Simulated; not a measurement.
# Mo2NO2 MXene bilayer (AA) in a perpendicular field

What dipole does a perpendicular field induce in the Mo2NO2 MXene bilayer (AA)? A positive field points along +c.

Main program and level: unnamed code; plane-wave DFT, PBE-D4, built-in PAW.

## Step 1: The structure

The cell holds 10 atoms: 4 O, 4 Mo and 2 N. Its edges and angles: a = 2.953 Å, b = 2.953 Å, c = 55.185 Å, α = 90.0°, β = 90.0°, γ = 120.0°. Regions: layer 1: Mo2NO2 MXene, 5 atoms (2 O, 2 Mo and 1 N); layer 2: Mo2NO2 MXene, 5 atoms (2 O, 2 Mo and 1 N). Vacuum lies along c.

## Step 2: Relaxation

The starting cell is a guess, so the in-plane lattice and the atoms are relaxed first, with the slab cut off from its images along the normal.

Contents of input.yaml:

```yaml
crystal:
  lattice:
    - [2.953236, 0.0, 0.0]
    - [-1.476618, 2.5575773994, 0.0]
    - [0.0, 0.0, 55.1846380234]
  atoms:
    - { symbol: O, position: [0.3333333333, 0.6666666667, 0.3905072276] }
    - { symbol: Mo, position: [0.6666666667, 0.3333333333, 0.4110000912], spin: 1.0 }
    - { symbol: "N", position: [0.0, 0.0, 0.4321158996] }
    - { symbol: Mo, position: [0.3333333333, 0.6666666667, 0.4532317081], spin: 1.0 }
    - { symbol: O, position: [0.6666666667, 0.3333333333, 0.4737245717] }
    - { symbol: O, position: [0.3333333333, 0.6666666667, 0.5262754283] }
    - { symbol: Mo, position: [0.6666666667, 0.3333333333, 0.5467682919], spin: 1.0 }
    - { symbol: "N", position: [0.0, 0.0, 0.5678841004] }
    - { symbol: Mo, position: [0.3333333333, 0.6666666667, 0.5889999088], spin: 1.0 }
    - { symbol: O, position: [0.6666666667, 0.3333333333, 0.6094927724] }
  periodic: [true, true, false]
magnetization:
  spin_polarized: true
kpoints:
  mp_grid: { grid: [12, 12, 1] }
hamiltonian:
  xc: pbe
  dispersion: d4
scf:
  occupations: { method: fermi_dirac, width: 0.05 }
  convergence: { dr2_threshold: 1.0e-09 }
relax:
  f_tol: 0.004
  max_steps: 90
  cell: {}
output:
  write_potential: true
  write_density: true
  volumetric_format: npy
```

Started as:

```
$ dft run input.yaml --threads 4 --pin off --max-ram 12288MiB --backend cpu --events-out ev --progress --plain --runs-dir out
```

Numbers of over 12 decimals in the logs are rounded to 6 here.

Log:

```text
Warning: relax.cell: scf.convergence.dr2_threshold = 1e-9 eV is looser than the 2.05030952505e-10 eV advised for a relaxation that steers and ends on the stress (1e-10 eV for each atom of the cell: 10, times the square of relax.cell.stress_2d_tol = 0.05 N/m over 22.1 Å (the atoms' height at the walk's start and 5 Å past either face), 2.264e-2 GPa, over a crystal's default 0.05). What an SCF threshold leaves in a stress goes as its square root, and in the free energy as the threshold itself, and one threshold admits the most on a small cell: [figures from the program's tests cut] Set scf.convergence.dr2_threshold to 2.05030952505e-10 eV or tighter. [rest of the remark cut]
Engine: dft, x86_64-unknown-linux-gnu
Pseudopotentials: kind: paw
Pseudopotential: O, paw, valence charge 6, recommended cutoff 420 eV (normal), O.paw
Pseudopotential: Mo, paw, valence charge 14, recommended cutoff 420 eV (normal), Mo.paw
Pseudopotential: N, paw, valence charge 5, recommended cutoff 420 eV (normal), N.paw
Functional definition: PBE
  parameter kappa = 0.804
  parameter beta = 0.066725
  exchange = pbe_x(kappa = kappa, mu = beta*pi^2/3)
  correlation = pbe_c(beta = beta)
Crystal: 10 atoms, lattice volume = 416.817 Å³
Basis set: ecut = 420 eV, 8009 PW (Γ), exchange–correlation on 40×40×750 points (8 copies of the dense FFT grid, shifted against one another)
Bands: 57, of which v1, the nominal top of the filled ones, is band 45 counted from 1 (44 counted from 0)
Symmetry: 12 space group operations
Space group: P-3m1 (ITA 164), of the structure as read, at distance tolerance 7.5e-5 Å
Magnetic group: BNS 164.85 (UNI 1315), of the structure as read, at distance tolerance 7.5e-5 Å
k-points: 19 of 144
Non-local potential: O, projectors of the file, l = 0: 2, l = 1: 2, l = 2: 1
Non-local potential: Mo, projectors of the file, l = 0: 3, l = 1: 2, l = 2: 2, l = 3: 1
Non-local potential: N, projectors of the file, l = 0: 2, l = 1: 2, l = 2: 1
PAW form: soft (Blöchl's): semilocal exchange-correlation on the pseudo side does not see the compensation charge
PAW one-centre angular grid: O, 110 points (default); XC on 64 Gauss nodes
PAW one-centre angular grid: Mo, 590 points (default); XC on 64 Gauss nodes
PAW one-centre angular grid: N, 110 points (default); XC on 64 Gauss nodes
Initial density: superposition of atomic densities (neutral atoms: chi_scale 0, normalization atom)
Starting moments: Σ|m| = 4 μB on 4 of 10 sites
Initial wavefunctions: pseudopotential atomic-orbital guess
Functional: x = pbe(κ = 0.804, μ = 0.219515), c = pbe(β = 0.066725)
SCF iter   1: F=—  HF=-22877.871887 eV  |F-HF|=—  |Δ(HF+E_count)|=         —  Δρ=5.65e-2 (↑5.65e-2 ↓5.12e-2)  dr2=5.60e1  dr2_m=1.63e-1  M=2.386 μB ∫|m|=2.465 μB  β_m=0.30  ethr=3.10e-3  ⟨swp⟩=13.3  Hψ=14973  notcnv=0  defer=9
Mixer restart at iter 1: flushing history
preconditioner: auto → LDOS  [metal: Δε(μ)=0.026 eV  Ē_g=11.600 eV  σ=0.050 eV  W_gap=0.13  n_scr=36 (ndim 8)  ℏωp=13.9 eV  f_vac=0.727  D(μ)=5.97/eV (n_scr^D=28)]
spin=Collinear: LDOS preconditioning applied to the charge; magnetization (m = ρ↑ − ρ↓) channel mixes plain (no charge-response kernel on spin).
SCF iter   2: F=—  HF=-22869.010026 eV  |F-HF|=—  |Δ(HF+E_count)|=    8.86e0  Δρ=3.53e-2 (↑3.53e-2 ↓3.21e-2)  dr2=2.31e1  dr2_m=7.98e-2  M=2.293 μB ∫|m|=2.389 μB  β_m=0.54  ethr=3.10e-3  ⟨swp⟩=4.8  Hψ=6551  notcnv=0  defer=88
SCF iter   3: F=—  HF=-22864.003014 eV  |F-HF|=—  |Δ(HF+E_count)|=    5.01e0  Δρ=6.02e-3 (↑5.93e-3 ↓6.02e-3)  dr2=5.65e-1  dr2_m=9.52e-3  M=1.931 μB ∫|m|=2.041 μB  β_m=0.61  ethr=3.10e-3  ⟨swp⟩=5.2  Hψ=7250  notcnv=0  defer=80
SCF iter   4: F=—  HF=-22864.018538 eV  |F-HF|=—  |Δ(HF+E_count)|=   1.55e-2  Δρ=2.27e-3 (↑2.27e-3 ↓1.83e-3)  dr2=3.12e-2  dr2_m=7.20e-3  M=1.724 μB ∫|m|=1.817 μB  β_m=0.70  ethr=6.27e-4  ⟨swp⟩=4.2  Hψ=4590  notcnv=0  defer=65
SCF iter   5: F=—  HF=-22864.104208 eV  |F-HF|=—  |Δ(HF+E_count)|=         —  Δρ=4.18e-3 (↑4.18e-3 ↓4.10e-3)  dr2=2.42e-3  dr2_m=6.48e-2  M=0.872 μB ∫|m|=0.945 μB  β_m=0.70  ethr=3.46e-5  ⟨swp⟩=3.4  Hψ=5604  notcnv=0  defer=65
SCF iter   6: F=—  HF=-22864.104102 eV  |F-HF|=—  |Δ(HF+E_count)|=   1.05e-4  Δρ=2.65e-3 (↑2.47e-3 ↓2.65e-3)  dr2=6.20e-4  dr2_m=2.49e-2  M=0.595 μB ∫|m|=0.644 μB  β_m=0.77  ethr=2.69e-6  ⟨swp⟩=3.6  Hψ=5323  notcnv=0  defer=65
SCF iter   7: F=—  HF=-22864.107081 eV  |F-HF|=—  |Δ(HF+E_count)|=   2.98e-3  Δρ=6.53e-4 (↑6.53e-4 ↓5.52e-4)  dr2=3.61e-4  dr2_m=1.32e-3  M=0.154 μB ∫|m|=0.167 μB  β_m=0.79  ethr=6.89e-7  ⟨swp⟩=5.3  Hψ=7672  notcnv=0  defer=65
SCF iter   8: F=—  HF=-22864.107371 eV  |F-HF|=—  |Δ(HF+E_count)|=   2.90e-4  Δρ=1.51e-4 (↑1.51e-4 ↓1.24e-4)  dr2=6.98e-5  dr2_m=6.07e-5  M=0.036 μB ∫|m|=0.040 μB  β_m=0.83  ethr=4.01e-7  ⟨swp⟩=3.7  Hψ=5248  notcnv=0  defer=65
SCF iter   9: F=—  HF=-22864.107369 eV  |F-HF|=—  |Δ(HF+E_count)|=   1.40e-6  Δρ=3.24e-5 (↑3.16e-5 ↓3.24e-5)  dr2=3.72e-6  dr2_m=2.91e-6  M=0.003 μB ∫|m|=0.005 μB  β_m=0.90  ethr=7.75e-8  ⟨swp⟩=3.7  Hψ=5479  notcnv=0  defer=65
SCF iter  10: F=—  HF=-22864.107376 eV  |F-HF|=—  |Δ(HF+E_count)|=   6.28e-6  Δρ=1.32e-5 (↑1.32e-5 ↓9.27e-6)  dr2=3.80e-7  dr2_m=3.94e-7  M=-0.001 μB ∫|m|=0.002 μB  β_m=0.93  ethr=4.13e-9  ⟨swp⟩=3.8  Hψ=5576  notcnv=0  defer=65
SCF iter  11: F=—  HF=-22864.107376 eV  |F-HF|=—  |Δ(HF+E_count)|=   3.41e-7  Δρ=3.38e-6 (↑3.32e-6 ↓3.38e-6)  dr2=3.77e-8  dr2_m=3.19e-8  M=-0.000 μB ∫|m|=0.000 μB  β_m=0.95  ethr=4.22e-10  ⟨swp⟩=3.5  Hψ=5327  notcnv=0  defer=65
SCF iter  12: F=—  HF=-22864.107376 eV  |F-HF|=—  |Δ(HF+E_count)|=   8.55e-8  Δρ=1.58e-6 (↑1.22e-6 ↓1.58e-6)  dr2=2.03e-8  dr2_m=8.37e-10  M=-0.000 μB ∫|m|=0.000 μB  β_m=0.80  ethr=4.19e-11  ⟨swp⟩=4.3  Hψ=6128  notcnv=0  defer=65
SCF iter  13: F=—  HF=-22864.107376 eV  |F-HF|=—  |Δ(HF+E_count)|=   2.42e-8  Δρ=3.53e-7 (↑3.53e-7 ↓2.54e-7)  dr2=2.57e-10  dr2_m=2.49e-10  M=-0.000 μB ∫|m|=0.000 μB  β_m=0.89  ethr=2.26e-11  ⟨swp⟩=3.4  Hψ=4692  notcnv=0  defer=65
SCF iter  14: F=-22864.107376 eV  HF=-22864.107376 eV  |F-HF|=2.15e-9  |Δ(HF+E_count)|=   2.28e-9  Δρ=1.19e-7 (↑7.76e-8 ↓1.19e-7)  dr2=4.02e-11  dr2_m=2.26e-11  M=0.000 μB ∫|m|=0.000 μB  ethr=1.00e-12  ⟨swp⟩=9.9  Hψ=19461  notcnv=0
[...]
relax step  11: F+E_penalty+E_count = -22865.41226748 eV  Δ(F+E_penalty+E_count) = -1.020e-3 eV  max|allowed force component| = 1.015e-2 eV/Å  Δτ_max = 0.0171 Å  P = +0.033 N/m  Ω = 471.650 Å³  energy of the carried Pulay correction = -2.451e-3 eV  fix = [c, alpha, beta]  reactions: c +0.000 N/m  (10 SCF iters, accepted)
relax step  12: F+E_penalty+E_count = -22865.41215995 eV  Δ(F+E_penalty+E_count) = +1.075e-4 eV  max|allowed force component| = 3.033e-3 eV/Å  Δτ_max = 0.0021 Å  P = +0.007 N/m  Ω = 471.794 Å³  energy of the carried Pulay correction = -2.586e-3 eV  fix = [c, alpha, beta]  reactions: c +0.000 N/m  (7 SCF iters, accepted)
iter 1 solved again at ethr=2.57e-7 eV; its pass at ethr=3.10e-3 eV (dr2=2.31e-4 eV) is discarded
SCF iter   1: F=—  HF=-22865.414324 eV  |F-HF|=—  |Δ(HF+E_count)|=         —  Δρ=2.09e-5 (↑2.08e-5 ↓2.09e-5)  dr2=6.83e-7  dr2_m=1.26e-10  M=-0.000 μB ∫|m|=0.000 μB  β_m=0.65  ethr=2.57e-7  ⟨swp⟩=7.5  Hψ=27366  notcnv=0
preconditioner: auto → LDOS  [metal: Δε(μ)=0.024 eV  Ē_g=9.523 eV  σ=0.050 eV  W_gap=0.12  n_scr=32 (ndim 8)  ℏωp=13.0 eV  f_vac=0.759  D(μ)=6.19/eV (n_scr^D=26)]
spin=Collinear: LDOS preconditioning applied to the charge; magnetization (m = ρ↑ − ρ↓) channel mixes plain (no charge-response kernel on spin).
SCF iter   2: F=—  HF=-22865.414532 eV  |F-HF|=—  |Δ(HF+E_count)|=   2.08e-4  Δρ=7.24e-6 (↑7.24e-6 ↓7.24e-6)  dr2=1.47e-7  dr2_m=8.34e-11  M=-0.000 μB ∫|m|=0.000 μB  β_m=0.53  ethr=7.59e-10  ⟨swp⟩=4.5  Hψ=6723  notcnv=0
SCF iter   3: F=—  HF=-22865.414665 eV  |F-HF|=—  |Δ(HF+E_count)|=   1.33e-4  Δρ=3.41e-6 (↑3.41e-6 ↓3.41e-6)  dr2=1.49e-8  dr2_m=6.88e-11  M=-0.000 μB ∫|m|=0.000 μB  β_m=0.68  ethr=1.63e-10  ⟨swp⟩=4.0  Hψ=4723  notcnv=0
SCF iter   4: F=—  HF=-22865.414727 eV  |F-HF|=—  |Δ(HF+E_count)|=   6.10e-5  Δρ=1.11e-6 (↑1.11e-6 ↓1.10e-6)  dr2=1.70e-9  dr2_m=3.39e-11  M=-0.000 μB ∫|m|=0.000 μB  β_m=0.70  ethr=1.66e-11  ⟨swp⟩=4.4  Hψ=5488  notcnv=0
SCF iter   5: F=-22865.414743 eV  HF=-22865.414742 eV  |F-HF|=1.65e-6  |Δ(HF+E_count)|=   1.52e-5  Δρ=2.09e-7 (↑2.09e-7 ↓2.05e-7)  dr2=8.81e-11  dr2_m=5.74e-12  M=-0.000 μB ∫|m|=0.000 μB  ethr=1.11e-12  ⟨swp⟩=17.6  Hψ=21259  notcnv=0
the starting moments were not kept: the SCF closed with an absolute magnetisation of 3.2e-5 μB, where they sum to 4 μB in size (4 sites). That is at most 0.1 of that sum. Measured as dr2_m measures the in/out step, that magnetisation stands 1.1e-10 eV from none, at or under the dr2_threshold of 1.0e-9 eV: it is no larger than a step whose dr2_m would equal this threshold.
SCF 13 converged in 5 iterations: F = -22865.414743 eV  dr2 = 8.81e-11
relax step  13: F+E_penalty+E_count = -22865.41474341 eV  Δ(F+E_penalty+E_count) = -2.583e-3 eV  max|allowed force component| = 3.033e-3 eV/Å  Δτ_max = 0.0000 Å  P = +0.024 N/m  Ω = 471.794 Å³  fix = [c, alpha, beta]  reactions: c +0.000 N/m  stress off target by 2.40e-2 N/m on what of the cell is left free  SCF on the basis re-selected at this cell (its energy is not comparable with the rows above)  (5 SCF iters)
basis re-selected at this cell: Δ(F+E_penalty+E_count) = -2.583e-3 eV, ΔP = +0.017 N/m vs the last step (what re-selecting the basis moved, of the pressure what is left beyond the Pulay correction that the steps carried, after the strain that the cell walked since its last selection, with what the two solves' SCF thresholds leave and, on support functions, any second-order correction that the steps lacked; it is no m [...]
WARN: The output density's exchange-correlation potential varies sharply where the density is thin. Do not read a vacuum level from v_tot or v_xc, or from such a field of the output density. On a cell that repeats whose density bears no net charge and no dipole along the vacuum's axis use v_es (v_loc + v_h of the components); under efield.dipole_correction with no amplitude use v_es + v_field, which holds any externa [...]
SCF converged after 5 iterations
Magnetization: -0.0000 μB (45.0000 up, 45.0000 down)
Absolute magnetization: 0.0000 μB (∫|ρ↑−ρ↓|, with the PAW one-centre terms)
Spin contamination: 0.0000 ħ² per cell (⟨S²⟩ above its minimum at these occupations)
Per-site moments (μB) at R_I (Å): [(1.582763615281359e-7, 0.862032), (-4.784431455940903e-6, 0.862032), (-7.732185426533926e-7, 0.862680), (-4.882562600521124e-6, 0.859475), (1.3651528795362933e-7, 0.859475), (1.3651528799443546e-7, 0.859475), (-4.882562600539849e-6, 0.859475), (-7.732185426582167e-7, 0.862680), (-4.784431455936369e-6, 0.862032), (1.582763614985045e-7, 0.862032)]
Free energy (F): -22865.414743 eV
Harris-Foulkes:  -22865.414742 eV  (|F-HF|=1.65e-6)
Internal energy: -22865.365335 eV  (E = F + TS)
E sigma→0 (E₀):  -22865.390039 eV
Entropy (-TS):   -0.049408 eV (-4.941 meV/atom)
Fermi energy:    -6.115188 eV
--- Per-component energies (eV) ---
  E_band       = -2345.089007
  E_kinetic    = 2732.373479
  E_local      = -840171.016013  (includes V_loc(G=0)·N_el)
  E_nonlocal   = 851.781574
  E_hartree    = 418220.641689
  E_xc         = -1149.799242
  E_vxc        = -1446.403154  (∫ρ·V_xc dr)
  E_paw        = -13689.412621  (= ΣΔE_a)
  E_vpaw       = -753.120709  (= ΣTr[D̂ρ^β])
  E_aug_tail   = 0.010094  (compensation charges beyond the density's cutoff)
  E_ewald      = 410343.164019
  E_disp       = -3.108313  (pairwise vdW)
  E_smearing   = -0.049408  (= −TS)
  E_closure    = -0.000000  (closes the sum)
  Σ components = -22865.414743   (vs F -22865.414743, Δ=0.00e0)
--- Forces (eV/Å), atoms counted from 1 ---
  atom   1  O      0.00000000     0.00000000    -0.00050785
  atom   2  Mo    -0.00000000     0.00000000    -0.00262405
  atom   3  N      0.00000000     0.00000000     0.00303309
  atom   4  Mo     0.00000000    -0.00000000    -0.00044384
  atom   5  O     -0.00000000    -0.00000000     0.00070264
  atom   6  O     -0.00000000     0.00000000    -0.00070264
  atom   7  Mo    -0.00000000     0.00000000     0.00044384
  atom   8  N     -0.00000000    -0.00000000    -0.00303309
  atom   9  Mo     0.00000000    -0.00000000     0.00262405
  atom  10  O     -0.00000000    -0.00000000     0.00050785
  max |Σ_I F_I| component: 2.78e-17 eV/Å
--- 2D stress c σ (N/m, compression-positive) ---
        0.024012       0.000000      -0.000000
        0.000000       0.024012      -0.000000
       -0.000000      -0.000000       0.000000
  P = ½ c Tr σ = 0.0240 N/m
--- Band table (eV; the first three rows and the last of 38) ---
  k-point 0 ↑: bands = [... 41 lower, -8.6144, -8.6008, -8.6008, -6.4692, -6.3961, -5.3754, -5.3754, -5.3640, ... 8 higher]
  k-point 1 ↑: bands = [... 41 lower, -8.0955, -8.0704, -8.0576, -6.6223, -6.5829, -5.3146, -5.3078, -5.1638, ... 8 higher]
  k-point 2 ↑: bands = [... 41 lower, -7.7760, -7.4887, -7.4452, -6.5552, -6.5164, -5.0707, -5.0665, -4.9319, ... 8 higher]
  k-point 18 ↓: bands = [... 41 lower, -7.0487, -6.8400, -6.8400, -6.8354, -6.8040, -4.6070, -4.6070, -4.4788, ... 8 higher]
  the weakly bound empty levels are not read free of the cell's end (no_gap_told)
--- Relaxed structure (11 steps of the walk, 11 accepted, 2 SCFs on fresh bases) ---
  F+E_penalty+E_count = -22865.41474341 eV   max|allowed force component| = 3.033e-3 eV/Å   (the final SCF, on the basis selected at the relaxed cell)
  cell:  # Å, volume = 471.7944 Å³
    - [3.141969, 0, 0]
    - [-1.570985, 2.721025, 0]
    - [0, 0, 55.1846380234]
  atoms:
    - { symbol: O, position: [0.333333, 0.666667, 0.403778] }
    - { symbol: Mo, position: [0.666667, 0.333333, 0.422579] }
    - { symbol: N, position: [1.933857101026077e-17, 0, 0.441438] }
    - { symbol: Mo, position: [0.333333, 0.666667, 0.460338] }
    - { symbol: O, position: [0.666667, 0.333333, 0.478912] }
    - { symbol: O, position: [0.333333, 0.666667, 0.521088] }
    - { symbol: Mo, position: [0.666667, 0.333333, 0.539662] }
    - { symbol: N, position: [-1.9338571010261484e-17, 0, 0.558562] }
    - { symbol: Mo, position: [0.333333, 0.666667, 0.577421] }
    - { symbol: O, position: [0.666667, 0.333333, 0.596222] }
```

It took 5.1 min on 4 threads of Intel Xeon Platinum 8488C (Sapphire Rapids), shared host; peak memory 1.6 GiB; 20 min of CPU time.

The steps of the relaxation:

```csv
step,energy less that of the first step (eV),largest force component (eV/Å),volume (Å³)
1,0.0000,0.9436,416.82
2,-0.5494,1.0928,445.16
3,-0.9999,1.2873,475.78
4,-1.1148,0.3598,477.92
5,-1.1872,0.3220,465.19
6,-1.1990,0.0363,468.73
7,-1.1996,0.0058,468.83
8,-1.1996,0.0046,468.99
9,-1.1996,0.0011,468.96
10*,-1.3039,0.0028,468.96
11,-1.3049,0.0101,471.65
12,-1.3048,0.0030,471.79
13*,-1.3074,0.0030,471.79
```

Relaxation steps marked * repeat the geometry before them on a plane-wave basis chosen anew for their cell, so energy and pressure can jump there.

Forces are held to the 12 operations that the run works with; a distortion that breaks them can't arise in this run.

```csv
cell as run,before,after,change
a (Å),2.953,3.142,+6.4 %
b (Å),2.953,3.142,+6.4 %
```

The atoms that moved most (Å, along periodic axes as changes of fractional coordinates times the final cell, across vacuum about the mean position):

```csv
atom,dx,dy,dz,length
O10,0.000,0.000,-0.732,0.732
O1,0.000,0.000,0.732,0.732
Mo2,0.000,0.000,0.639,0.639
Mo9,0.000,0.000,-0.639,0.639
N8,0.000,0.000,-0.514,0.514
N3,0.000,0.000,0.514,0.514
Mo4,0.000,0.000,0.392,0.392
Mo7,0.000,0.000,-0.392,0.392
```

Numbers from this step:

| Property | Result |
| --- | --- |
| energy at zero smearing | -22865.3900 eV |

The lattice constant a goes from 2.953 to 3.142 Å.

(Continued in part 2 of 3.)

[Logs are printed without paths, hosts, clocks, repeated set-up lines and the standing remarks that a program may print on its own settings, such as how far it seeks lower states.]

[Hosts, paths, dates, database ids (printed as entryN), source tags and the programs' standing remarks are cut or masked in the printed files.]

[Maps of the electrostatic potential energy from the program leave out the sawtooth potential of an applied field or a dipole correction, so their vacuum need not be flat; planar profiles and work functions include it.]
